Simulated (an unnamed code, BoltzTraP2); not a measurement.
# NaLiH2 (invented, CuAu-ordered zincblende type): deformation potentials from strained cells

Aim: how do the band edges of NaLiH2 (invented, CuAu-ordered zincblende type) move and split under small strains? The cell was relaxed beforehand at this level; its volume lies 11.9 % under that of the starting entry.

Method: DFT PBE, scalar-relativistic, plane waves, PAW, in the unnamed code.

### 1. Starting point

The structure is tetragonal, space group P-4m2 (No. 115). Conventional cell: a = 3.373 Å, b = 3.373 Å, c = 4.764 Å, α = 90.00°, β = 90.00°, γ = 90.00°. Li has 4 H at 1.95 Å nearest. Nearest to Na lie 4 H at 2.19 Å. Nearest to H lie 2 Li at 1.95 Å and 2 Na at 2.19 Å. Farther neighbours are not listed.

### 2. Tighter thresholds

The runs that follow take small differences, which need a base closer to rest than an ordinary relaxation gives.

Input file input.yaml:

```yaml
crystal:
  lattice:
    - [3.3731129512, 0.0, 0.0]
    - [0.0, 3.3731129512, 0.0]
    - [0.0, 0.0, 4.7639117055]
  atoms:
    - { symbol: Li, position: [0.0, 0.0, 0.0] }
    - { symbol: Na, position: [0.5, 0.5, 0.5] }
    - { symbol: H, position: [0.0, 0.5, 0.2052573455] }
    - { symbol: H, position: [0.5, 0.0, 0.7947426545] }
kpoints:
  mp_grid: { grid: [8, 8, 6] }
hamiltonian:
  xc: pbe
scf:
  occupations: { method: fixed }
output:
  forces: true
  stress: true
  eigenvalues: true
relax:
  adjacent_minimum: "off"
  f_tol: 0.001
  max_steps: 60
  cell: { stress_tol: 0.01 }
```

On the command line:

```
dft run input.yaml --threads 2 --pin off --max-ram 5120MiB --backend cpu --events-out ev --progress --plain --runs-dir out
```

Numbers of over 12 decimals in the logs are rounded to 6 here.

The log of the run:

```text
Engine: dft, aarch64-unknown-linux-gnu
Pseudopotentials: kind: paw
Pseudopotential: Li, paw, valence charge 3, recommended cutoff 420 eV (normal), Li.paw
Pseudopotential: Na, paw, valence charge 9, recommended cutoff 420 eV (normal), Na.paw
Pseudopotential: H, paw, valence charge 1, recommended cutoff 420 eV (normal), H.paw
Functional definition: PBE
  parameter kappa = 0.804
[...]
F+E_penalty+E_count = -1723.76046747 eV   max|allowed force component| = 2.744e-4 eV/Å   (the final SCF, on the basis selected at the relaxed cell)
  cell:  # Å, volume = 54.1299 Å³
    - [3.373542, 0.0, 0]
    - [0.0, 3.373542, 0.0]
    - [0, 0.0, 4.756258]
  atoms:
    - { symbol: Li, position: [0, 0.0, 0] }
    - { symbol: Na, position: [0.5, 0.5, 0.5] }
    - { symbol: H, position: [0, 0.5, 0.205150] }
    - { symbol: H, position: [0.5, 0.0, 0.794850] }
[key lines of the parts left out:]
SCF converged after 5 iterations
Free energy (F): -1723.760467 eV
Fermi energy:    -0.514564 eV
P = ⅓ Tr σ = -0.0003 GPa (-0.003 kbar)
```

Elapsed: 9.4 s, on 2 threads of Arm Neoverse V2, shared host; peak memory 0.34 GiB; 18 s of CPU time.

Step by step:

```tsv
step	energy less that of the first step (eV)	largest force component (eV/Å)	pressure (GPa)	volume (Å³)
1	0.0000	0.0000	-0.03	54.20
2	0.0000	0.0012	0.00	54.14
3	0.0000	0.0017	0.00	54.12
4	0.0000	0.0002	0.00	54.12
5	0.0000	0.0002	0.00	54.13
6	0.0000	0.0003	0.00	54.13
7*	0.0000	0.0003	0.00	54.13
```

Relaxation steps marked * repeat the geometry before them on a plane-wave basis chosen anew for their cell, so energy and pressure can jump there.

Forces are held to the 8 operations that the run works with; a distortion that breaks them can't arise in this run.

```tsv
conventional cell, symmetrised	before	after	change
a (Å)	3.373	3.374	+0.0 %
b (Å)	3.373	3.374	+0.0 %
c (Å)	4.764	4.756	-0.2 %
volume (Å³/atom)	13.55	13.53	-0.1 %
```

Final coordinates:

```xyz
4
Lattice="3.3735 0.0000 0.0000 0.0000 3.3735 0.0000 0.0000 0.0000 4.7563" Properties=species:S:1:pos:R:3 pbc="T T T"
Li    0.0000    0.0000    0.0000
Na    1.6868    1.6868    2.3781
H     0.0000    1.6868    0.9757
H     1.6868    0.0000    3.7805
```

This step gave:

```yaml
free_energy: -1723.7605 eV
pressure: -2.85e-4 GPa
energy_per_atom: -430.9401 eV
volume_per_atom: 13.53 Å³
vbm_k: 0.25, 0.25, 0
cbm_k: 0, -0.5, -0.5
gap_on_the_ground_state_mesh: 3.617 eV
direct_gap_on_the_ground_state_mesh: 4.368 eV
```

### 3. Curvature at the band edges

Central differences along 13 directions give the curvature at each extremum. Two step lengths are used, which the caption names.

Input file input.yaml:

```yaml
crystal:
  lattice:
    - [3.373541959, 0.0, 0.0]
    - [0.0, 3.373541959, 0.0]
    - [0.0, 0.0, 4.7562576046]
  atoms:
    - { symbol: Li, position: [0.0, 0.0, 0.0] }
    - { symbol: Na, position: [0.5, 0.5, 0.5] }
    - { symbol: H, position: [0.0, 0.5, 0.2051501329] }
    - { symbol: H, position: [0.5, 0.0, 0.7948498671] }
kpoints:
  mp_grid: { grid: [8, 8, 6] }
hamiltonian:
  xc: pbe
scf:
  occupations: { method: gaussian, width: 0.01 }
  n_extra_bands: 10
output:
  eigenvalues: true
  eigenstates:
    kpoints:
      - [0.0, 0.451656008, -0.5]
      - [0.004295327, 0.451656008, -0.5]
      - [0.0, 0.455951335, -0.5]
      - [0.0, 0.451656008, -0.493944145]
      - [0.003037255, 0.454693263, -0.5]
      - [0.003037255, 0.448618753, -0.5]
      - [0.003037255, 0.451656008, -0.495717864]
      - [0.003037255, 0.451656008, -0.504282136]
      [... 151 more points cut here ...]
checkpoint:
  read: start.run
  write: ck
  compress: false
  write_wavefunctions: false
  write_every: 100000
```

The log of the run:

```text
Warning: checkpoint.read: basis.xc_grid differs: saved 2, current 1 (points along each axis for each point of the dense box; where the key is left out runs that use forces, runs that use the stress, dielectric runs by a finite field, finite-displacement phonons, runs of phonons.displacement_patterns under a GGA or a meta-GGA, phonons by method: dfpt, dielectric runs by the response, runs on support functions, runs on [...]
[...]
--- Band table (eV; the first three rows and the last of 60) ---
  k-point 0: bands = [... 3 lower, -22.4226, -22.4077, -3.8013, -0.5813, 4.9802, 7.6410, 9.2101, 9.2101, ... 6 higher]
  k-point 1: bands = [... 3 lower, -22.4226, -22.4081, -3.6578, -0.9363, 5.2121, 8.1871, 9.3162, 9.3162, ... 6 higher]
  k-point 2: bands = [... 3 lower, -22.4225, -22.4090, -3.2413, -1.7135, 5.6761, 8.5363, 9.5756, 9.5756, ... 6 higher]
  k-point 59: bands = [... 3 lower, -22.4729, -22.3938, -0.6501, -0.6501, 5.0691, 5.8889, 5.8889, 6.4184, ... 6 higher]
[key lines of the parts left out:]
SCF converged after 2 iterations
Free energy (F): -1723.760446 eV
Fermi energy:    1.293775 eV
```

Elapsed: 4.5 s, on 2 threads; peak memory 0.33 GiB.

This step gave:

```
free energy                     : -1723.7604 eV
gap                             : 3.576 eV
least direct gap at the extrema : 4.363 eV
```

Principal masses from central differences at 0.008 and 0.03 1/Å; none where several bands meet, where no mass tensor could be fitted or where the gap at the point is too small for a parabola. Band extrema:

```tsv
band	point	k1	k2	k3	valleys in the zone	degeneracy	E - E_VBM (eV)	direct gap there (eV)	m1 (m_e)	m2 (m_e)	m3 (m_e)	DOS mass of one valley (m_e)	conductivity mass (m_e)	non-parabolicity (1/eV)
conduction	(0,0.45,-0.5)	0	0.4517	-0.5	4	1	3.576	4.363	0.543	0.819	1.46	0.866	0.801	-
valence	Γ-M 0.40	0.2001	0.2001	0	4	1	0	5.906	0.873	2.11	4.07	1.95	1.61	-
valence	A	-0.5	-0.5	-0.5	1	2	-0.1529	5.719	-	-	-	-	-	-
```

The refined gap is 3.576 eV, 41 meV under the value on the ground-state mesh, which misses an extremum.

### 4. Strained cell: uniform, +0.5 %

Uniform scaling of the cell gives the volume potentials and the stiffness against it.

The cell differs from the one that the last finished run ended in (a 3.374 → 3.390 Å, b 3.374 → 3.390 Å, c 4.756 → 4.780 Å).

Input file input.yaml:

```yaml
crystal:
  lattice:
    - [3.3904096688, 0.0, 0.0]
    - [0.0, 3.3904096688, 0.0]
    - [0.0, 0.0, 4.7800388926]
  atoms:
    - { symbol: Li, position: [0.0, 0.0, 0.0] }
    - { symbol: Na, position: [0.5, 0.5, 0.5] }
    - { symbol: H, position: [0.0, 0.5, 0.2051501329] }
    - { symbol: H, position: [0.5, 0.0, 0.7948498671] }
kpoints:
  mp_grid: { grid: [6, 6, 4] }
hamiltonian:
  xc: pbe
scf:
  occupations: { method: gaussian, width: 0.01 }
  n_extra_bands: 7
output:
  forces: true
  stress: true
  eigenvalues: true
  eigenstates:
    kpoints:
      - [0.0, -0.451656008, 0.5]
      - [-0.451656008, 0.0, 0.5]
      - [-0.200127324, -0.200127324, 0.0]
      - [-0.200127324, 0.200127324, 0.0]
  write_potential: true
  volumetric_format: npy
relax:
  adjacent_minimum: "off"
  f_tol: 0.002
  max_steps: 30
```

The log of the run:

```text
[...]
k-point 29: bands = [... 3 lower, -22.5504, -22.4738, -0.7071, -0.7071, 4.9935, 5.7907, 5.7907, 6.3242, ... 3 higher]
--- Relaxed structure (3 steps of the walk, 2 accepted, 0 SCFs on fresh bases) ---
  F+E_penalty+E_count = -1723.75967829 eV   max|allowed force component| = 2.877e-5 eV/Å
  atoms:
    - { symbol: Li, position: [0, 0.0, 0.0] }
    - { symbol: Na, position: [0.5, 0.5, 0.5] }
    - { symbol: H, position: [0, 0.5, 0.205597] }
    - { symbol: H, position: [0.5, 0.0, 0.794403] }
[key lines of the parts left out:]
SCF converged after 4 iterations
Free energy (F): -1723.759678 eV
Fermi energy:    1.232596 eV
P = ⅓ Tr σ = -0.3097 GPa (-3.097 kbar)
```

Run time: 2.6 s. Hardware: 2 threads; peak memory 0.31 GiB; 4.9 s of CPU time.

No atom moved by 0.005 Å in the relaxation.

A gap read on the k-mesh alone can miss the band edges.

From the run's Fermi level; bands 1 to 7 are filled. Levels at the listed points:

```tsv
k1	k2	k3	band 5 (eV)	band 6 (eV)	band 7 (eV)	band 8 (eV)	band 9 (eV)	band 10 (eV)
0	-0.4517	0.5	-23.71	-2.849	-2.57	1.776	2.263	10.18
-0.4517	0	0.5	-23.71	-2.849	-2.57	1.776	2.263	10.18
-0.2001	-0.2001	0	-23.71	-4.29	-1.792	4.091	4.293	6.339
-0.2001	0.2001	0	-23.71	-4.29	-1.792	4.091	4.293	6.339
```

The pressure is -0.31 GPa.

### 5. Strained cell: uniform, -0.5 %

The same strain reversed: the difference of the two runs gives the linear term.

The cell differs from the one that the last finished run ended in (a 3.390 → 3.357 Å, b 3.390 → 3.357 Å, c 4.780 → 4.732 Å).

Changes to input.yaml since step 4:

```diff
@@ -2,5 +2,5 @@
   lattice:
-    - [3.3904096688, 0.0, 0.0]
-    - [0.0, 3.3904096688, 0.0]
-    - [0.0, 0.0, 4.7800388926]
+    - [3.3566742492, 0.0, 0.0]
+    - [0.0, 3.3566742492, 0.0]
+    - [0.0, 0.0, 4.7324763166]
   atoms:
```

The log of the run:

```text
[...]
Crystal: 4 atoms, lattice volume = 53.322 Å³
Basis set: ecut = 420 eV, 1055 PW (Γ), exchange–correlation on 48×48×64 points (8 copies of the dense FFT grid, shifted against one another)
Bands: 14, of which v1, the nominal top of the filled ones, is band 7 counted from 1 (6 counted from 0)
Symmetry: 8 space group operations
[...]
k-point 29: bands = [... 3 lower, -22.3949, -22.3133, -0.5917, -0.5917, 5.1462, 5.9894, 5.9894, 6.5143, ... 3 higher]
--- Relaxed structure (3 steps of the walk, 2 accepted, 0 SCFs on fresh bases) ---
  F+E_penalty+E_count = -1723.75968678 eV   max|allowed force component| = 1.478e-5 eV/Å
  atoms:
    - { symbol: Li, position: [0, 0.0, 0.0] }
    - { symbol: Na, position: [0.5, 0.5, 0.5] }
    - { symbol: H, position: [0, 0.5, 0.204654] }
    - { symbol: H, position: [0.5, 0.0, 0.795346] }
[key lines of the parts left out:]
SCF converged after 4 iterations
Free energy (F): -1723.759687 eV
Fermi energy:    1.367026 eV
P = ⅓ Tr σ = 0.3260 GPa (3.260 kbar)
```

Run time: 2.6 s. Hardware: 2 threads; peak memory 0.31 GiB; 4.9 s of CPU time.

Hardly anything moved in the relaxation; the energy changed by under 0.2 meV an atom.

From the run's Fermi level; bands 1 to 7 are filled. Levels at the listed points:

```tsv
k1	k2	k3	band 5 (eV)	band 6 (eV)	band 7 (eV)	band 8 (eV)	band 9 (eV)	band 10 (eV)
0	-0.4517	0.5	-23.69	-2.893	-2.596	1.783	2.295	10.37
-0.4517	0	0.5	-23.69	-2.893	-2.596	1.783	2.295	10.37
-0.2001	-0.2001	0	-23.69	-4.364	-1.8	4.128	4.337	6.469
-0.2001	0.2001	0	-23.69	-4.364	-1.8	4.128	4.337	6.469
```

The pressure is 0.33 GPa.

### 6. Strained cell: along x, +0.5 %

A stretch along x gives the potentials and stresses for that axis.

The cell differs from the one that the last finished run ended in (a 3.357 → 3.390 Å, b 3.357 → 3.374 Å, c 4.732 → 4.756 Å).

Changes to input.yaml since step 5:

```diff
@@ -2,5 +2,5 @@
   lattice:
-    - [3.3566742492, 0.0, 0.0]
-    - [0.0, 3.3566742492, 0.0]
-    - [0.0, 0.0, 4.7324763166]
+    - [3.3904096688, 0.0, 0.0]
+    - [0.0, 3.373541959, 0.0]
+    - [0.0, 0.0, 4.7562576046]
   atoms:
```

The log of the run:

```text
[...]
Crystal: 4 atoms, lattice volume = 54.401 Å³
Basis set: ecut = 420 eV, 1055 PW (Γ), exchange–correlation on 48×48×64 points (8 copies of the dense FFT grid, shifted against one another)
Bands: 14, of which v1, the nominal top of the filled ones, is band 7 counted from 1 (6 counted from 0)
Symmetry: 4 space group operations
[...]
k-point 47: bands = [... 3 lower, -22.4955, -22.4193, -0.6774, -0.6677, 5.0390, 5.8487, 5.8544, 6.3816, ... 3 higher]
--- Relaxed structure (4 steps of the walk, 4 accepted, 0 SCFs on fresh bases) ---
  F+E_penalty+E_count = -1723.76030687 eV   max|allowed force component| = 7.059e-5 eV/Å
  atoms:
    - { symbol: Li, position: [0.0, 0.0, -0.000209743] }
    - { symbol: Na, position: [0.5, 0.5, 0.499343] }
    - { symbol: H, position: [0.0, 0.5, 0.205597] }
    - { symbol: H, position: [0.5, 0.0, 0.795269] }
[key lines of the parts left out:]
SCF converged after 3 iterations
Free energy (F): -1723.760307 eV
Fermi energy:    1.274077 eV
P = ⅓ Tr σ = -0.1061 GPa (-1.061 kbar)
```

Wall time 5 s (2 threads); peak memory 0.33 GiB; 9.7 s of CPU time.

No atom moved by 0.005 Å in the relaxation.

From the run's Fermi level; bands 1 to 7 are filled. Levels at the listed points:

```tsv
k1	k2	k3	band 5 (eV)	band 6 (eV)	band 7 (eV)	band 8 (eV)	band 9 (eV)	band 10 (eV)
0	-0.4517	0.5	-23.7	-2.855	-2.562	1.79	2.29	10.2
-0.4517	0	0.5	-23.7	-2.868	-2.589	1.77	2.264	10.26
-0.2001	-0.2001	0	-23.7	-4.313	-1.788	4.114	4.311	6.38
-0.2001	0.2001	0	-23.7	-4.313	-1.788	4.114	4.311	6.38
```

### 7. Strained cell: along x, -0.5 %

The same strain reversed: the difference of the two runs gives the linear term.

The cell differs from the one that the last finished run ended in (a 3.390 → 3.357 Å).

Changes to input.yaml since step 6:

```diff
@@ -2,3 +2,3 @@
   lattice:
-    - [3.3904096688, 0.0, 0.0]
+    - [3.3566742492, 0.0, 0.0]
     - [0.0, 3.373541959, 0.0]
```

The log of the run:

```text
[...]
Crystal: 4 atoms, lattice volume = 53.859 Å³
Basis set: ecut = 420 eV, 1055 PW (Γ), exchange–correlation on 48×48×64 points (8 copies of the dense FFT grid, shifted against one another)
Bands: 14, of which v1, the nominal top of the filled ones, is band 7 counted from 1 (6 counted from 0)
Symmetry: 4 space group operations
[...]
k-point 47: bands = [... 3 lower, -22.4480, -22.3688, -0.6318, -0.6222, 5.0998, 5.9239, 5.9300, 6.4557, ... 3 higher]
--- Relaxed structure (4 steps of the walk, 4 accepted, 0 SCFs on fresh bases) ---
  F+E_penalty+E_count = -1723.76032729 eV   max|allowed force component| = 8.352e-5 eV/Å
  atoms:
    - { symbol: Li, position: [0.0, 0.0, 0.000222142] }
    - { symbol: Na, position: [0.5, 0.5, 0.500660] }
    - { symbol: H, position: [0.0, 0.5, 0.204652] }
    - { symbol: H, position: [0.5, 0.0, 0.794466] }
[key lines of the parts left out:]
SCF converged after 3 iterations
Free energy (F): -1723.760327 eV
Fermi energy:    1.313888 eV
P = ⅓ Tr σ = 0.1062 GPa (1.062 kbar)
```

Run time: 4.9 s. Hardware: 2 threads; peak memory 0.33 GiB; 9.4 s of CPU time.

Hardly anything moved in the relaxation; the energy changed by under 0.2 meV an atom.

From the run's Fermi level; bands 1 to 7 are filled. Levels at the listed points:

```tsv
k1	k2	k3	band 5 (eV)	band 6 (eV)	band 7 (eV)	band 8 (eV)	band 9 (eV)	band 10 (eV)
0	-0.4517	0.5	-23.69	-2.877	-2.594	1.779	2.278	10.31
-0.4517	0	0.5	-23.69	-2.864	-2.566	1.8	2.304	10.3
-0.2001	-0.2001	0	-23.69	-4.33	-1.794	4.114	4.331	6.437
-0.2001	0.2001	0	-23.69	-4.33	-1.794	4.114	4.331	6.437
```

(Continued in part 2 of 2.)

[Launcher and loader lines and one remark on files are left out of these logs.]

[Logs are printed without paths, hosts, clocks, repeated set-up lines and the standing remarks that a program may print on its own settings, such as how far it seeks lower states.]

[Hosts, paths, dates, database ids (printed as entryN), source tags and the programs' standing remarks are cut or masked in the printed files.]
